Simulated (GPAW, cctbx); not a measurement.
## Bonding in Ca3PbO as X-rays see it

Question: by how much does bonding change the X-ray structure factors of Ca3PbO, how firmly does DFT give the change, and what does a routine refinement make of it?

The structure was built from the perovskite structure type, with a starting volume within about 10 % of a database entry's, and then relaxed; it need not be the stable form. All numbers below are calculated.

## Step 1: Relax the structure

The density hangs on the geometry, so cell and atoms are relaxed first, with the symmetry held. The cutoff is set higher than for the density because stress converges slowly with plane waves.

Settings: GPAW 26.7.0, PBE, 900 eV, 4×4×4 k-points, Fermi–Dirac width 0.1 eV, BFGS to 0.03 eV/Å.

```text
cell
1.0
     4.989617696    0.000000000    0.000000000
     0.000000000    4.989617696    0.000000000
     0.000000000    0.000000000    4.989617696
Pb O Ca
1 1 3
Direct
0.000000000 0.000000000 0.000000000
0.500000000 0.500000000 0.500000000
0.000000000 0.500000000 0.500000000
0.500000000 0.000000000 0.500000000
0.500000000 0.500000000 0.000000000
```

```console
$ OMP_NUM_THREADS=1 mpirun -n 4 gpaw python run.py > gpaw.log
```

```text
BFGS:    0      -22.779719        0.474517
BFGS:    1      -22.789095        0.448415
BFGS:    2      -22.862087        0.043279
BFGS:    3      -22.862712        0.003258
cell  4.8781 4.8781 4.8781  90.00 90.00 90.00
volume 116.081 A^3, largest force 0.000 eV/A, largest stress 0.02 GPa
```

After 3 steps the volume has changed by -6.6 % and the energy by -0.083 eV; the largest stress left is 0.02 GPa. It took 40 s on 4 cores of Arm Neoverse V2 (shared host), peak memory 0.95 GiB.

Relaxed structure: Pm-3m (no. 221), a = 4.8781 Å, b = 4.8781 Å, c = 4.8781 Å, α = 90.00°, β = 90.00°, γ = 90.00°.

```csv
atom,mult.,x,y,z
Pb1,1,0,0,0
Ca1,3,0,1/2,1/2
O1,1,1/2,1/2,1/2
```

## Step 2: The all-electron density

X-rays see the whole electron density, so the PAW density is rebuilt with its core regions. Subtracting spherical free atoms from the same code cancels the cores and leaves the deformation density Δρ, the part due to bonding.

Settings: PBE, 550 eV, 5×5×5 k-points, Fermi–Dirac width 0.1 eV; primitive cell of 5 atoms.

```console
$ OMP_NUM_THREADS=1 mpirun -n 4 gpaw python run.py > gpaw.log
```

```text
|iter:   1|       0s |  -23.659272 | +0.38 |       |
|iter:   2|       0s |  -23.496495 | -0.95 | -1.20 |
|iter:   3|       1s |  -22.695973 | -0.82 | -1.25 |
...
|iter:   9|       4s |  -22.685415c| -6.39 | -4.17c|
|iter:  10|       4s |  -22.685413c| -7.25 | -4.69c|
|iter:  11|       4s |  -22.685414c| -7.62c| -5.25c|
```

```text
grid (54, 54, 54)  electrons 150.000  moved by bonding 1.217 e
deformation density beyond 0.5 A of the nuclei: max 0.140, min -0.041 e/A^3
atom        x       y       z   Voronoi charge  moment
Pb1    0.0000  0.0000  0.0000     -0.315       0.00
Ca2    0.0000  0.5000  0.5000      0.239       0.00
Ca3    0.5000  0.0000  0.5000      0.239       0.00
Ca4    0.5000  0.5000  0.0000      0.239       0.00
O 5    0.5000  0.5000  0.5000     -0.402       0.00
mean inner potential of superposed free atoms 17.796 V
total magnetic moment 0.000 muB
```

Deformation density in a plane through the shortest contact of the Ca atom at the origin, in 0.01 e/Å³ (clipped at ±99); x from -1.6 to 4.0 Å, y from 2.4 down to -2.4 Å:

```text
  0   2   3   2   0   1   3   3   1   0  -2  -2  -1   1   2   3
 -1   1   2   3   3   3   2   1   0  -2  -3  -3  -3  -1   1   2
 -2  -1   0   1   1   1   0  -1  -2  -3  -3  -3  -3  -2  -1   0
 -2  -2  -2  -1   0   0  -2  -2  -2  -1   0   1   0  -2  -2  -2
  2  -2  -3   0   4   2  -2  -3   0   5   9   9   7   2  -2  -2
  8   1  -1   4   .   0   2  -1   3  10  10   .  13   7   0  -1
 10   2   2   5   .   .   6   1   6  13   .   .   9   9   2   2
  8   1  -1   4   .   0   2  -1   3  10  10   .  13   7   0  -1
  2  -2  -3   0   4   2  -2  -3   0   5   9   9   7   2  -2  -2
 -2  -2  -2  -1   0   0  -2  -2  -2  -1   0   1   0  -2  -2  -2
 -2  -1   0   1   1   1   0  -1  -2  -3  -3  -3  -3  -2  -1   0
 -1   1   2   3   3   3   2   1   0  -2  -3  -3  -3  -1   1   2
  0   2   3   2   0   1   3   3   1   0  -2  -2  -1   1   2   3
```

Atoms in or within 0.15 Å of the plane: Ca (0.0, 0.0), O (2.4, 0.0) Å. Dots mark points within about 0.45 Å of a nucleus; large values next to them are atomic features.

O gains most (-0.40 e) and Ca loses most (+0.24 e), as electronegativity suggests. Such charges fall far short of formal ones, since overlapping free atoms already put density on their neighbours. Along the shortest contact from the Ca atom at the map's origin, Ca–O at 2.44 Å, Δρ is +0.02 e/Å³ at the midpoint and highest, +0.14, 1.82 Å from Ca (points within 0.5 Å of a nucleus left out): little sits at the middle, as in a polar contact, whose build-up shifts to the more electronegative atom. Point values carry grid noise of about 0.01 e/Å³. The run needed 11 iterations, 8.6 s.

## Step 3: From the density to structure factors

The Fourier components of Δρ, added to those of the free atoms, give the static X-ray structure factors; the Mott–Bethe relation turns them into the Fourier components V of the potential that fast electrons feel.

```text
static structure factors of the conventional cell: F in electrons, V (Mott-Bethe) in volts
   h  k  l      d  |F| table  |F| free   |F| DFT   change   |V| free  |V| DFT  change %
   0  1  0  4.8781    52.966    52.861    52.696   -0.165     1.070    1.225     14.4
   0  1  1  3.4493    64.737    64.620    64.997    0.377     2.528    2.351     -7.0
   1  1  1  2.8164   110.156   110.172   109.891   -0.281     7.463    7.551      1.2
   0  2  0  2.4390   117.164   117.101   117.441    0.341     7.728    7.648     -1.0
   0  2  1  2.1816    48.523    48.533    48.056   -0.477     1.027    1.117      8.7
   1  2  1  1.9915    57.298    57.254    57.201   -0.054     1.996    2.004      0.4
   0  2  2  1.7247   102.537   102.534   102.626    0.092     5.575    5.564     -0.2
   1  2  2  1.6260    45.635    45.626    45.643    0.018     0.874    0.872     -0.2
   0  3  0  1.6260    45.635    45.626    45.643    0.017     0.874    0.872     -0.2
   0  3  1  1.5426    52.588    52.560    52.543   -0.017     1.639    1.640      0.1
   1  3  1  1.4708    87.638    87.666    87.696    0.031     3.958    3.955     -0.1
   2  2  2  1.4082    92.683    92.711    92.686   -0.025     4.486    4.488      0.0
   0  3  2  1.3529    43.323    43.285    43.350    0.065     0.774    0.770     -0.6
   1  3  2  1.3037    49.102    49.070    49.072    0.002     1.405    1.405     -0.0
```

The largest X-ray change is -0.48 e on 021, 1.0 % of |F|. For electrons V goes as (Z − F)/g², so a change of F counts against Z − F, which is small at low angle and wherever the atoms' terms cancel: |V| of 010 moves by +14.4 % (1.07 to 1.23 V) against -0.3 % in |F|. The tabulated Hartree–Fock atoms differ from the free DFT atoms by up to 0.12 e, so the choice of reference atom matters too.

## Step 4: How cheap can the run be?

Cutoff and k-mesh: one is changed at a time, to find what the result needs.

| run | ΔF 021 (e) | ΔF 011 (e) | ΔF 020 (e) | q(O) (e) | moved (e) | time |
| --- | --- | --- | --- | --- | --- | --- |
| 550 eV 5×5×5 | -0.477 | +0.377 | +0.341 | -0.402 | 1.217 | 8.6 s |
| 250 eV 5×5×5 | -0.307 | +0.269 | +0.163 | -0.347 | 1.438 | 5.1 s |
| 350 eV 5×5×5 | -0.439 | +0.352 | +0.300 | -0.393 | 1.283 | 6.2 s |
| 750 eV 5×5×5 | -0.479 | +0.378 | +0.342 | -0.401 | 1.214 | 10 s |
| 550 eV 2×2×2 | -0.502 | +0.384 | +0.324 | -0.403 | 1.264 | 6.3 s |
| 550 eV 3×3×3 | -0.484 | +0.380 | +0.327 | -0.402 | 1.228 | 6.2 s |

Within 0.01 e of the base on all three: 750 eV 5×5×5. The largest error, 0.178 e, comes with 250 eV 5×5×5. The moved charge is off by up to 18 % among these runs. Times are from shared hosts.

## Step 5: What a spherical-atom refinement makes of it

Routine crystallography fits spherical atoms. To see the bias, intensities are simulated from tabulated atoms plus the DFT change ΔF, so that bonding alone can misfit (5376 reflections of the full sphere, merged to the counts below, to 0.45 Å, 1.5 % proportional noise plus counting noise, assumed isotropic U as listed, Δρ smeared by the mean U) and refined with cctbx over different ranges.

| range | data | R1 | GooF | U Pb1 (true 0.0031) | U Ca1 (true 0.0052) | U O1 (true 0.0066) | largest shift (Å) | Δρ max, min (e/Å³) |
| --- | --- | --- | --- | --- | --- | --- | --- | --- |
| all data | 175 | 0.0018 | 1.02 | 0.0031 | 0.0052 | 0.0065 | 0.0000 | 0.19, -0.17 |
| low resolution, d > 0.84 | 36 | 0.0023 | 1.45 | 0.0031 | 0.0054 | 0.0066 | 0.0000 | 0.10, -0.08 |
| high order, d < 0.75 | 126 | 0.0016 | 0.89 | 0.0031 | 0.0052 | 0.0065 | 0.0000 | 0.13, -0.11 |
| occupancies free, d > 0.7 | 55 | 0.0021 | 1.25 | 0.0031 | 0.0052 | 0.0070 | 0.0000 | 0.12, -0.10 |

With all data GooF is 1.02, diluted by the many high-angle data; the misfit shows at low resolution; the top residual peak, near noise level, lies 0.81 Å from O and 1.95 Å from Ca. No U is off by more than 3 s.u. at low resolution. Symmetry fixes every coordinate, so the shifts are zero by construction. With Pb1 held at 1 and the scale free, the other occupancies refine to Ca1 0.998(0.003) and O1 1.016(0.012), within three s.u. of full.

## Step 6: Answer

Bonding moves 1.22 e in the primitive cell of Ca3PbO and changes the structure factors of the conventional cell in the table above by at most 0.48 e (021, 1.0 %). The shortest bond, Ca–O, has Δρ = +0.02 e/Å³ at its midpoint, low for a shared bond; with the charge transfer this is a polar contact. Within 0.01 e of the base on all three: 750 eV 5×5×5. The largest error, 0.178 e, comes with 250 eV 5×5×5. The moved charge is off by up to 18 % among these runs. With all data GooF is 1.02, diluted by the many high-angle data. Limits: static density, frozen cores, no spin–orbit coupling.

[Outputs are excerpts: Python notices, other lines and further rows are left out; steps that failed or that the build refused (PBEsol, TPSS) are not shown.]

[Logs are printed without paths, hosts, clocks, repeated set-up lines and the standing remarks that a program may print on its own settings, such as how far it seeks lower states.]
